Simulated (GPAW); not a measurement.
# Ga2SSe monolayer: dipole along the normal against field, fitted and tested on a withheld row

System: Ga2SSe monolayer, 1 Se, 2 Ga and 1 S in the cell. Cell as run: a = 3.733, b = 3.733, c = 18.748 Å, angles 90.0, 90.0, 120.0°, 4 atoms. From the study “Screening of a field by Ga2SSe monolayer”.

Method: GPAW, PAW setups; layer in a repeated cell with vacuum, relaxation of atoms and in-plane cell; induced dipole against applied field (GPAW 26.7.0). Settings shared by all rows: cutoff 400 eV. The levels nearest the Fermi level on the mesh lie 2.02 eV apart, so the slab is gapped there: the smearing puts the Fermi level inside the gap, and from either face the ionisation energy is the work function plus 1.1 eV. Both are Kohn-Sham levels on the mesh, and semilocal gaps are too small, so the affinity tends to come out too large and the ionisation energy too small. The relaxation of atoms and cell ran in a fully periodic cell without the dipole layer, so the atoms of this polar layer felt a small spurious field. The layer's cell and atoms come from the relaxation; spin-orbit coupling and temperature are left out.

Results; the value marked ? is withheld:

```
field (V/Å)  dipole along the normal (e·Å)
       -0.2                        -0.1063
       -0.1                        -0.0625
      -0.05                        -0.0406
          0                        -0.0189
       0.05                         0.0032
        0.1                         0.0251
        0.2                              ?
        0.3                         0.1129
```

What dipole along the normal should the row at field = 0.2 V/Å hold? Fit a suitable law to the other rows.

**Law.** In a weak field the induced dipole is proportional to the field, so the points should lie on a straight line whose intercept is the permanent dipole. In symbols, p = c0 + c1 F, with dipole along the normal in e·Å.

**Fit.** Least squares on 7 rows: the means are 0.0142857 for F and -0.0124429 for the value; the sums about the means are Sxx = 0.153571 and Sxy = 0.0673243. So c1 = Sxy/Sxx = 0.438391 and c0 = -0.0124429 − c1 × 0.0142857 = -0.018706.

```
field (V/Å)  computed       fit  computed − fit
       -0.2   -0.1063  -0.10638         0.00008
       -0.1   -0.0625  -0.06255         0.00005
      -0.05   -0.0406  -0.04063         0.00003
          0   -0.0189  -0.01871        -0.00019
       0.05    0.0032   0.00321        -0.00001
        0.1    0.0251   0.02513        -0.00003
        0.3    0.1129   0.11281         0.00009
```

The slope, 0.438 e Å²/V, is the response of the cell; times 14.40 eV Å it is a polarisability volume α of 6.31 Å³. Over the cell's area of 12.07 Å², 4πα/A = 6.57 Å, which in a slab model is d (1 − 1/ε).

**Prediction.** At field = 0.2 V/Å the law predicts 0.06897 e·Å. The computed value is 0.0690 e·Å, within one unit of its last digit of the prediction. The row lies between fitted rows, so this is an interpolation. The miss is of the size of the rounding of the printed values.

Wall times in the study that this comes from, which may hold more runs than are used here (GPAW, whole script, PBE, Ga2SeS, 4 atoms, k-mesh 9×9, cutoff 400 eV): 8 runs, 17 to 53 s each, on 1 thread of Arm Neoverse V2, shared host.

[Logs are printed without paths, hosts, clocks, repeated set-up lines and the standing remarks that a program may print on its own settings, such as how far it seeks lower states.]

[Hosts, paths, dates, database ids (printed as entryN), source tags and the programs' standing remarks are cut or masked in the printed files.]
